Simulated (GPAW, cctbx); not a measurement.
## Reading charge transfer from structure factors

LiCl, Fm-3m (no. 225), a = 5.1584 Å, b = 5.1584 Å, c = 5.1584 Å, α = 90.00°, β = 90.00°, γ = 90.00°.

```
atom  mult.    x  y  z
 Cl1      4  1/2  0  0
 Li1      4    0  0  0
```

The structure was built from the rock-salt structure type, with a starting volume within about 10 % of a database entry's, and then relaxed; it need not be the stable form.

Absolute values of the static structure factors of the conventional cell from DFT (PBE, GPAW) against free spherical atoms, in electrons:

| hkl | d (Å) | free atoms | crystal |
| --- | --- | --- | --- |
| 111 | 2.978 | 44.73 | 45.23 |
| 020 | 2.579 | 55.78 | 56.21 |
| 022 | 1.824 | 46.69 | 46.51 |
| 131 | 1.555 | 31.09 | 30.92 |
| 222 | 1.489 | 41.67 | 41.42 |
| 040 | 1.290 | 38.44 | 38.42 |
| 133 | 1.183 | 27.00 | 26.94 |
| 042 | 1.153 | 36.11 | 36.05 |
| 242 | 1.053 | 34.29 | 34.23 |
| 151 | 0.993 | 25.01 | 25.05 |

**Question.** Which way does charge move, and which reflections show it best?

Project each element's phase sum on the total phase. |F| rises if density moves to atoms that scatter in phase and falls if it moves to atoms that scatter against it; the rule is for low angles, since changes of shape take over beyond. Where all elements are in phase the terms compete, and the compactness of the donor's and the acceptor's density matters too.

| hkl | Cl in phase | Li in phase | change (e) | (%) |
| --- | --- | --- | --- | --- |
| 111 | +4.0 | -4.0 | +0.51 | +1.1 |
| 020 | +4.0 | +4.0 | +0.42 | +0.8 |
| 022 | +4.0 | +4.0 | -0.18 | -0.4 |
| 131 | +4.0 | -4.0 | -0.16 | -0.5 |
| 222 | +4.0 | +4.0 | -0.25 | -0.6 |
| 040 | +4.0 | +4.0 | -0.02 | -0.1 |
| 133 | +4.0 | -4.0 | -0.06 | -0.2 |
| 042 | +4.0 | +4.0 | -0.06 | -0.2 |

Low-angle reflections that set elements apart and change by more than 0.05 e: 111. The sign fits a gain of density on Cl and a loss on Li. The best witness is 111, +1.1 %, where Cl enters with +4.0. The real-space density agrees: Voronoi charges Cl -0.17, Li +0.17 e. The shortest bond, Cl–Li, has Δρ = +0.02 e/Å³ at its midpoint, which with the charge transfer marks a mainly ionic contact.

Run times and hardware (LiCl), on shared hosts:

| program | run | level | atoms | k-mesh | cutoff | hardware | wall time |
| --- | --- | --- | --- | --- | --- | --- | --- |
| GPAW | relaxation | PBE | 2 | 5×5×5 | 670 eV | 4 MPI ranks of Arm Neoverse V1 | 9.6 s |
| GPAW | SCF and density | PBE | 2 | 6×6×6 | 550 eV | 4 MPI ranks of Arm Neoverse V1 | 4.4 s |
| cctbx | structure factors | – | – | – | – | 1 thread of Arm Neoverse V1 | 0.36 s |

Each time is that of one step. Some steps read the files of earlier runs, which need not all be listed here.

[Outputs are excerpts: Python notices, other lines and further rows are left out; steps that failed or that the build refused (PBEsol, TPSS) are not shown.]

[Logs are printed without paths, hosts, clocks, repeated set-up lines and the standing remarks that a program may print on its own settings, such as how far it seeks lower states.]
